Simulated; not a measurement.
## WC (Qusongite, P-6m2): zone-centre modes under pressure

Aim: how do the optical modes of WC (Qusongite, P-6m2) move with volume?

Program: an electronic-structure code. Level of theory: DFT LDA, scalar-relativistic, plane waves, PAW; PAW set soft_1. Results are calculated unless marked as measured.

## (1) Set-up

Symmetry: P-6m2, No. 187, hexagonal system. Conventional cell: a = 2.907 Å, b = 2.907 Å, c = 2.837 Å, α = 90.00°, β = 90.00°, γ = 120.00°. C has 6 W at 2.20 Å nearest. W has 6 C at 2.20 Å nearest. Farther neighbours are not listed.

## (2) A rough relaxation first

A rough relaxation comes first, because large forces or stress need no tight tolerances yet.

File input.yaml:

```yaml
crystal:
  lattice:
    - [2.9065, 0.0, 0.0]
    - [-1.45325, 2.5171028361, 0.0]
    - [0.0, 0.0, 2.8366]
  atoms:
    - { symbol: C, position: [0.66666667, 0.33333333, 0.5] }
    - { symbol: W, position: [0.0, 0.0, 0.0] }
kpoints:
  mp_grid: { grid: [9, 9, 8] }
hamiltonian:
  xc: lda
  pseudopotentials: { kind: paw, paw: { folder: soft_1 }, xc_functional: pbe }
scf:
  occupations: { method: gaussian, width: 0.1 }
output:
  forces: true
  stress: true
  eigenvalues: true
relax:
  adjacent_minimum: "off"
  f_tol: 0.05
  max_steps: 80
  cell: { stress_tol: 0.5 }
```

Started as:

```console
$ dft run input.yaml --threads 4 --pin off --max-ram 10240MiB --backend cpu --events-out ev --progress --plain --runs-dir out
```

Numbers of over 12 decimals in the logs are rounded to 6 here.

What it wrote:

```text
The last accepted step is kept in <dir> (removed where the run ends without a failure and the disk answers)
Engine: dft, x86_64-unknown-linux-gnu
Pseudopotentials: kind: paw
Pseudopotential: C, paw, valence charge 4, recommended cutoff 420 eV (normal), soft_1/C.paw
Pseudopotential: W, paw, valence charge 14, recommended cutoff 420 eV (normal), soft_1/W.paw
Functional definition: SPW92
[...]
F+E_penalty+E_count = -10374.18099310 eV   max|allowed force component| = 4.811e-16 eV/Å   (the final SCF, on the basis selected at the relaxed cell)
  cell:  # Å, volume = 20.2668 Å³
    - [2.885386, -2.3440941929505922e-18, 0]
    - [-1.442693, 2.498818, 0]
    - [0, 0.0, 2.810914]
  atoms:
    - { symbol: C, position: [0.666667, 0.333333, 0.5] }
    - { symbol: W, position: [1.850371700815423e-17, -1.8503717008154222e-17, 0] }
[key lines of the parts left out:]
SCF converged after 7 iterations
Free energy (F): -10374.180993 eV
Fermi energy:    20.667942 eV
P = ⅓ Tr σ = -0.0437 GPa (-0.437 kbar)
```

Wall time 3.7 s (4 threads of Intel Xeon at 2.70GHz, shared host); peak memory 0.35 GiB; 11 s of CPU time.

The steps of the relaxation:

```
step  energy less that of the first step (eV)  largest force component (eV/Å)  pressure (GPa)  volume (Å³)
   1                                   0.0000                          0.0000           -9.67        20.75
   2                                  -0.0114                          0.0000            5.68        20.00
   3                                  -0.0154                          0.0000           -0.11        20.28
   4                                  -0.0159                          0.0000           -0.22        20.28
   5                                  -0.0159                          0.0000            0.00        20.27
  6*                                  -0.0152                          0.0000           -0.04        20.27
```

Relaxation steps marked * repeat the geometry before them on a plane-wave basis chosen anew for their cell, so energy and pressure can jump there.

The run keeps the 12 symmetry operations that it works with, so distortions that break them were not tested.

```
conventional cell, symmetrised  before  after  change
                         a (Å)   2.907  2.885  -0.7 %
                         b (Å)   2.907  2.885  -0.7 %
                         c (Å)   2.837  2.811  -0.9 %
              volume (Å³/atom)   10.38  10.13  -2.3 %
```

The relaxed structure:

```xyz
2
Lattice="2.8854 0.0000 0.0000 -1.4427 2.4988 0.0000 0.0000 0.0000 2.8109" Properties=species:S:1:pos:R:3 pbc="T T T"
C     1.4427    0.8329    1.4055
W     0.0000    0.0000    0.0000
```

Numbers from this step:

```yaml
pressure: -0.04369 GPa
volume_per_atom: 10.13 Å³
gap_on_the_k_mesh: 0 eV
```

In this step the volume went from 10.38 to 10.13 Å³/atom.

## (3) Relaxation

The cell and atoms are relaxed, since residual forces and stress would shift the frequencies.

input.yaml, the sections that differ from step 2:

```yaml
crystal:
  lattice:
    - [2.8853862765, 0.0, 0.0]
    - [-1.4426931383, 2.4988178152, 0.0]
    - [0.0, 0.0, 2.81091428]
  atoms:
    - { symbol: C, position: [0.6666666667, 0.3333333333, 0.5] }
    - { symbol: W, position: [0.0, 0.0, 0.0] }
kpoints:
  mp_grid: { grid: [18, 18, 14] }
relax:
  adjacent_minimum: "off"
  f_tol: 0.005
  max_steps: 80
  cell: { stress_tol: 0.05 }
# hamiltonian, scf, output: as in step 2
```

What it wrote:

```text
[...]
Crystal: 2 atoms, lattice volume = 20.267 Å³
Basis set: ecut = 420 eV, 405 PW (Γ)
Bands: 13, of which v1, the nominal top of the filled ones, is band 9 counted from 1 (8 counted from 0)
Symmetry: 12 space group operations
[...]
k-points: 296 of 4536 (time reversal used)
[...]
k-point 295: bands = [... 5 lower, 13.2548, 15.2170, 19.1342, 20.0204, 25.2016, 27.3605, 28.4842, 30.0390]
--- Relaxed structure (3 steps of the walk, 2 accepted, 1 SCFs on fresh bases) ---
[...]
cell:  # Å, volume = 20.2602 Å³
    - [2.883910, 2.8852781346739878e-11, 0.0]
    - [-1.441955, 2.497540, 0.0]
    - [0.0, 0.0, 2.812871]
  atoms:
    - { symbol: C, position: [0.666667, 0.333333, 0.5] }
    - { symbol: W, position: [-3.700743415524895e-17, 0, 0.0] }
[key lines of the parts left out:]
SCF converged after 7 iterations
Free energy (F): -10374.181275 eV
Fermi energy:    20.689374 eV
P = ⅓ Tr σ = -0.0012 GPa (-0.012 kbar)
```

The job ended after 12 s (4 threads; peak memory 0.47 GiB).

Little changed from the start: no atom moved by 0.005 Å and no cell edge by 0.1 %.

Numbers from this step:

```
pressure : -0.001205 GPa
```

In this step the volume went from 10.13 to 10.13 Å³/atom.

## (4) Tight relaxation

Phonons need small forces and stress, so the relaxation is finished with tight tolerances on 18×18×16 k points.

input.yaml, the sections that differ from step 3:

```yaml
crystal:
  lattice:
    - [2.8839103237, 0.0, 0.0]
    - [-1.4419551619, 2.4975396026, 0.0]
    - [0.0, 0.0, 2.8128714628]
  atoms:
    - { symbol: C, position: [0.6666666667, 0.3333333333, 0.5] }
    - { symbol: W, position: [0.0, 0.0, 0.0] }
kpoints:
  mp_grid: { grid: [18, 18, 16] }
scf:
  occupations: { method: methfessel_paxton, width: 0.2 }
relax:
  adjacent_minimum: "off"
  f_tol: 0.001
  max_steps: 60
  cell: { stress_tol: 0.01 }
# hamiltonian, output: as in step 3
```

What it wrote:

```text
[...]
Crystal: 2 atoms, lattice volume = 20.260 Å³
Basis set: ecut = 420 eV, 405 PW (Γ)
Bands: 13, of which v1, the nominal top of the filled ones, is band 9 counted from 1 (8 counted from 0)
Symmetry: 12 space group operations
[...]
k-points: 333 of 5184 (time reversal used)
[...]
k-point 332: bands = [... 5 lower, 13.2549, 15.2171, 19.1347, 20.0201, 25.2014, 27.3605, 28.4841, 30.0392]
--- Relaxed structure (3 steps of the walk, 2 accepted, 1 SCFs on fresh bases) ---
[...]
cell:  # Å, volume = 20.2602 Å³
    - [2.883929, 2.8867753323945484e-11, 0]
    - [-1.441965, 2.497556, 0]
    - [0, 0, 2.812833]
  atoms:
    - { symbol: C, position: [0.666667, 0.333333, 0.5] }
    - { symbol: W, position: [-3.700743415524894e-17, 0, 0] }
[key lines of the parts left out:]
SCF converged after 3 iterations
Free energy (F): -10374.179923 eV
Fermi energy:    20.680700 eV
P = ⅓ Tr σ = 0.0001 GPa (0.001 kbar)
```

Wall time 14 s (4 threads); peak memory 0.48 GiB; 51 s of CPU time.

Little changed from the start: no atom moved by 0.005 Å and no cell edge by 0.1 %.

Numbers from this step:

```yaml
pressure: 8.72e-5 GPa
```

The forces vanish by symmetry and the pressure is 0.000 GPa, within the tolerances set. The cell now holds 10.13 Å³/atom.

## (5) Modes at rest

The force constants come from the linear response of the density to a displacement.

The modes at rest are the reference of the series.

input.yaml, the sections that differ from step 4:

```yaml
crystal:
  lattice:
    - [2.8839292816, 0.0, 0.0]
    - [-1.4419646408, 2.4975560206, 0.0]
    - [0.0, 0.0, 2.8128330472]
  atoms:
    - { symbol: C, position: [0.6666666667, 0.3333333333, 0.5] }
    - { symbol: W, position: [0.0, 0.0, 0.0] }
output:
  eigenvalues: true
phonons:
  method: dfpt
# kpoints, hamiltonian, scf: as in step 4
# relax: removed
```

What it wrote:

```text
zone centre: on kpoints.mp_grid the ground state, and the responses unless they are solved on pairs of k-points, stand on 819 of the mesh's 5184 k-points, reduced under 4 symmetry operations, with k and −k counted as one. Each operation leaves every solved displacement unchanged or reverses it
[...]
Crystal: 2 atoms, lattice volume = 20.260 Å³
Basis set: ecut = 420 eV, 405 PW (Γ), exchange–correlation on 40×40×40 points (8 copies of the dense FFT grid, shifted against one another)
Bands: 13, of which v1, the nominal top of the filled ones, is band 9 counted from 1 (8 counted from 0)
Symmetry: 12 space group operations
k-points: 819 of 5184 (irreducible under 4 space group operations, time reversal used)
[...]
SCF iter   1: F=—  HF=-10375.427984 eV  |F-HF|=—  |Δ(HF+E_count)|=         —  Δρ=1.34e-1  dr2=4.85e0  ethr=3.10e-3  ⟨swp⟩=5.0  Hψ=53256  notcnv=0
[...]
SCF iter   9: F=-10374.179924 eV  HF=-10374.179924 eV  |F-HF|=0.00e0  |Δ(HF+E_count)|=  3.64e-12  S|Δr|=    0.00e0  Δρ=5.69e-8  dr2=1.89e-13  ethr=1.00e-12  ⟨swp⟩=5.0  Hψ=40024  notcnv=0
SCF 1 converged in 9 iterations: F = -10374.179924 eV  dr2 = 1.89e-13
[...]
DFPT response loops at Γ: preconditioner auto → Kerker (q_TF=auto, 2.675 Å⁻¹) (partly filled bands, converged f_vac=0.000); β = 1.00, the filter's whole step (`scf.mixing.beta` (0.50) is not read by the response loops under this deck's `scf.mixing.preconditioner`; to damp them name `kerker` or `kerker_dos`, under which they read `scf.mixing.beta`, and type it under 1.00, their step now; both keys bind the ground state too); Broyden in place of MSR1
SCF converged after 9 iterations
[...]
Free energy (F): -10374.179924 eV
[...]
Internal energy: -10374.179749 eV  (E = F + TS)
E sigma→0 (E₀):  -10374.179880 eV
Entropy (-TS):   -0.000175 eV (-0.087 meV/atom)
Fermi energy:    20.680700 eV
[...]
--- Band table (eV; the first three rows and the last of 819) ---
  k-point 0: bands = [... 5 lower, 16.2229, 17.2289, 17.2289, 20.7961, 23.9731, 23.9731, 26.4016, 26.4016]
  k-point 1: bands = [... 5 lower, 16.1866, 17.2736, 17.2736, 20.7767, 23.6096, 23.6096, 26.6265, 26.6265]
  k-point 2: bands = [... 5 lower, 16.0269, 17.4045, 17.4045, 20.8066, 22.8479, 22.8479, 26.9449, 26.9449]
  k-point 818: bands = [... 5 lower, 14.1557, 14.8444, 18.7150, 19.4020, 25.8653, 26.2626, 26.9323, 30.4405]
--- Phonons (Γ-DFPT): 4 representative perturbations + reference, on 819 of 5184 k-points (Σ response iterations 12) ---
  k mesh reduced under 4 symmetry operations, with k and −k counted as one. Each operation leaves every solved displacement unchanged or reverses it
  ASR residual: 4.223e-5 → 0.000e0 eV/Å²; symmetrization residual: 9.758e-7 eV/Å²
  ASR residual per site (eV/Å²): 7.48e-6 4.22e-5
  Γ frequencies (cm⁻¹): 0.00 0.00 0.00 601.32 626.62 626.62
  non-analytic LO–TO correction: not included (Born effective charges unavailable; polar crystals: no LO–TO splitting at Γ)
```

Wall time 33 s (4 threads); peak memory 0.9 GiB; 1.8 min of CPU time.

The column dr2 measures how far the density is from self-consistency, as an energy; F and HF (Harris–Foulkes) agree once it is small.

Numbers from this step:

```
sum-rule residual before enforcement                    : 4.22e-5 eV/Å²
point group                                             : -6m2
highest optical mode at the zone centre (no LO-TO term) : 626.6 cm⁻¹
lowest optical zone-centre mode                         : 601.3 cm⁻¹
```

Patterns of degenerate modes are one choice out of their space. Modes at Γ, with each element's share of the kinetic energy:

```
mode  frequency (cm⁻¹)  symmetry  C %  W %
   1               0.0  acoustic    6   94
   2               0.0  acoustic    6   94
   3               0.0  acoustic    6   94
   4             601.3      A2''   94    6
   5             626.6        E'   94    6
   6             626.6        E'   94    6
```

Displacements in mode 4 (601.3 cm⁻¹), the largest set to 1:
```
C1   0.00  0.00  1.00
W2   0.00  0.00 -0.07
```

Displacements in mode 5 (626.6 cm⁻¹), the largest set to 1:
```
C1   0.00  1.00  0.00
W2   0.00 -0.07  0.00
```

Before it was imposed, the acoustic sum rule was missed by 4.2e-5 eV/Å². Small misses are needed for a sound result but don't prove that mesh and cutoff are converged. The lowest optical mode is real, 601 cm⁻¹.

## (6) Relaxation of a member: 1.06 times the volume at rest

The cell is set to 1.06 times the volume at rest, and shape and atoms relax at that volume.

input.yaml, the sections that differ from step 5:

```yaml
crystal:
  lattice:
    - [2.9440008909, 0.0, 0.0]
    - [-1.4720004454, 2.5495795603, 0.0]
    - [0.0, 0.0, 2.861166689]
  atoms:
    - { symbol: C, position: [0.6666666667, 0.3333333333, 0.5] }
    - { symbol: W, position: [0.0, 0.0, 0.0] }
output:
  forces: true
  stress: true
  eigenvalues: true
relax:
  adjacent_minimum: "off"
  f_tol: 0.001
  max_steps: 60
  cell: { stress_tol: 0.01, fix: [volume] }
# kpoints, hamiltonian, scf: as in step 5
# phonons: removed
```

What it wrote:

```text
[...]
Crystal: 2 atoms, lattice volume = 21.476 Å³
Basis set: ecut = 420 eV, 405 PW (Γ)
Bands: 13, of which v1, the nominal top of the filled ones, is band 9 counted from 1 (8 counted from 0)
Symmetry: 12 space group operations
[...]
k-points: 333 of 5184 (time reversal used)
[...]
k-point 332: bands = [... 5 lower, 12.3782, 14.0718, 17.7541, 18.7071, 23.4852, 25.3449, 26.5226, 28.0489]
--- Relaxed structure (3 steps of the walk, 2 accepted, 1 SCFs on fresh bases) ---
[...]
cell:  # Å, volume = 21.4758 Å³
    - [2.945778, -2.8884849239005956e-11, 0.0]
    - [-1.472889, 2.551119, 0.0]
    - [0.0, 0.0, 2.857716]
  atoms:
    - { symbol: C, position: [0.666667, 0.333333, 0.5] }
    - { symbol: W, position: [-3.700743415524894e-17, 0, 0.0] }
[key lines of the parts left out:]
SCF converged after 4 iterations
Free energy (F): -10374.093333 eV
Fermi energy:    19.307803 eV
P = ⅓ Tr σ = -21.6889 GPa (-216.889 kbar)
```

The job ended after 13 s (4 threads; peak memory 0.48 GiB; 46 s of CPU time).

Relaxation path:

```
step  energy less that of the first step (eV)  largest force component (eV/Å)  pressure (GPa)  volume (Å³)
   1                                   0.0000                          0.0000          -21.76        21.48
   2                                   0.0003                          0.0000          -21.52        21.48
   3                                  -0.0001                          0.0000          -21.69        21.48
  4*                                  -0.0001                          0.0000          -21.69        21.48
```

Relaxation steps marked * repeat the geometry before them on a plane-wave basis chosen anew for their cell, so energy and pressure can jump there. Relaxation step 2 was tried and not accepted.

Forces are held to the 12 operations that the run works with; a distortion that breaks them can't arise in this run.

```
conventional cell, symmetrised  before  after  change
                         a (Å)   2.944  2.946  +0.1 %
                         b (Å)   2.944  2.946  +0.1 %
                         c (Å)   2.861  2.858  -0.1 %
              volume (Å³/atom)   10.74  10.74  +0.0 %
```

Final coordinates:

```
C W
1.0
     2.94578    0.00000    0.00000
    -1.47289    2.55112    0.00000
     0.00000    0.00000    2.85772
C W
1 1
Direct
  0.66667 0.33333 0.50000
  0.00000 0.00000 0.00000
```

This step gave:

```yaml
pressure: -21.69 GPa
volume_per_atom: 10.74 Å³
```

The forces vanish by symmetry, at a pressure of -21.69 GPa.

## (7) Modes of this member: 1.06 times the volume at rest

The zone-centre modes follow for 1.06 times the volume at rest.

input.yaml, the sections that differ from step 6:

```yaml
crystal:
  lattice:
    - [2.9457780214, 0.0, 0.0]
    - [-1.4728890107, 2.5511186005, 0.0]
    - [0.0, 0.0, 2.8577155581]
  atoms:
    - { symbol: C, position: [0.6666666667, 0.3333333333, 0.5] }
    - { symbol: W, position: [0.0, 0.0, 0.0] }
output:
  eigenvalues: true
phonons:
  method: dfpt
# kpoints, hamiltonian, scf: as in step 6
# relax: removed
```

What it wrote:

```text
[...]
Crystal: 2 atoms, lattice volume = 21.476 Å³
Basis set: ecut = 420 eV, 405 PW (Γ), exchange–correlation on 40×40×40 points (8 copies of the dense FFT grid, shifted against one another)
Bands: 13, of which v1, the nominal top of the filled ones, is band 9 counted from 1 (8 counted from 0)
Symmetry: 12 space group operations
k-points: 819 of 5184 (irreducible under 4 space group operations, time reversal used)
[...]
SCF iter   1: F=—  HF=-10375.313211 eV  |F-HF|=—  |Δ(HF+E_count)|=         —  Δρ=1.28e-1  dr2=4.89e0  ethr=3.10e-3  ⟨swp⟩=5.0  Hψ=53184  notcnv=0
[...]
SCF iter   9: F=-10374.093334 eV  HF=-10374.093334 eV  |F-HF|=0.00e0  |Δ(HF+E_count)|=  9.09e-12  S|Δr|=    0.00e0  Δρ=4.71e-8  dr2=1.22e-13  ethr=1.00e-12  ⟨swp⟩=5.0  Hψ=39553  notcnv=0
SCF 1 converged in 9 iterations: F = -10374.093334 eV  dr2 = 1.22e-13
[...]
SCF converged after 9 iterations
[...]
Free energy (F): -10374.093334 eV
[...]
Internal energy: -10374.092923 eV  (E = F + TS)
E sigma→0 (E₀):  -10374.093231 eV
Entropy (-TS):   -0.000411 eV (-0.205 meV/atom)
Fermi energy:    19.307803 eV
[...]
--- Band table (eV; the first three rows and the last of 819) ---
  k-point 0: bands = [... 5 lower, 15.1955, 16.0720, 16.0720, 19.4726, 22.3486, 22.3486, 24.7370, 24.7370]
  k-point 1: bands = [... 5 lower, 15.1522, 16.1144, 16.1144, 19.4488, 22.0209, 22.0209, 24.9367, 24.9367]
  k-point 2: bands = [... 5 lower, 14.9718, 16.2383, 16.2383, 19.4701, 21.3227, 21.3227, 25.2283, 25.2283]
  k-point 818: bands = [... 5 lower, 13.2012, 13.7295, 17.3685, 18.1154, 24.1046, 24.4564, 25.0228, 28.4544]
[...]
ASR residual: 1.519e-5 → 0.000e0 eV/Å²; symmetrization residual: 1.262e-6 eV/Å²
  ASR residual per site (eV/Å²): 3.48e-6 1.52e-5
  Γ frequencies (cm⁻¹): 0.00 0.00 0.00 523.73 568.94 568.94
[...]
```

Run time: 32 s. Hardware: 4 threads; peak memory 0.94 GiB; 1.7 min of CPU time.

This step gave:

```yaml
sum_rule_residual_before_enforcement: 1.52e-5 eV/Å²
highest_optical_mode_at_the_zone_centre_no_lo_to_term: 568.9 cm⁻¹
lowest_optical_zone_centre_mode: 523.7 cm⁻¹
```

Patterns of degenerate modes are one choice out of their space. Modes at Γ, with each element's share of the kinetic energy:

```
mode  frequency (cm⁻¹)  symmetry  C %  W %
   1               0.0  acoustic    6   94
   2               0.0  acoustic    6   94
   3               0.0  acoustic    6   94
   4             523.7      A2''   94    6
   5             568.9        E'   94    6
   6             568.9        E'   94    6
```

Displacements in mode 4 (523.7 cm⁻¹), the largest set to 1:
```
C1   0.00  0.00  1.00
W2   0.00  0.00 -0.07
```

Displacements in mode 5 (568.9 cm⁻¹), the largest set to 1:
```
C1   0.00  1.00  0.00
W2   0.00 -0.07  0.00
```

The lowest optical mode is real, 524 cm⁻¹, and the highest lies at 568.9 cm⁻¹.

Between step 5 and this run (volume ratio 1.06) the value for the highest optical mode at the zone centre (no LO-TO term) moves from 627 cm⁻¹ to 569 cm⁻¹ (-9 %).

(Continued in part 2 of 2.)

[Logs are printed without paths, hosts, clocks, repeated set-up lines and the standing remarks that a program may print on its own settings, such as how far it seeks lower states.]

[Hosts, paths, dates, database ids (printed as entryN), source tags and the programs' standing remarks are cut or masked in the printed files.]
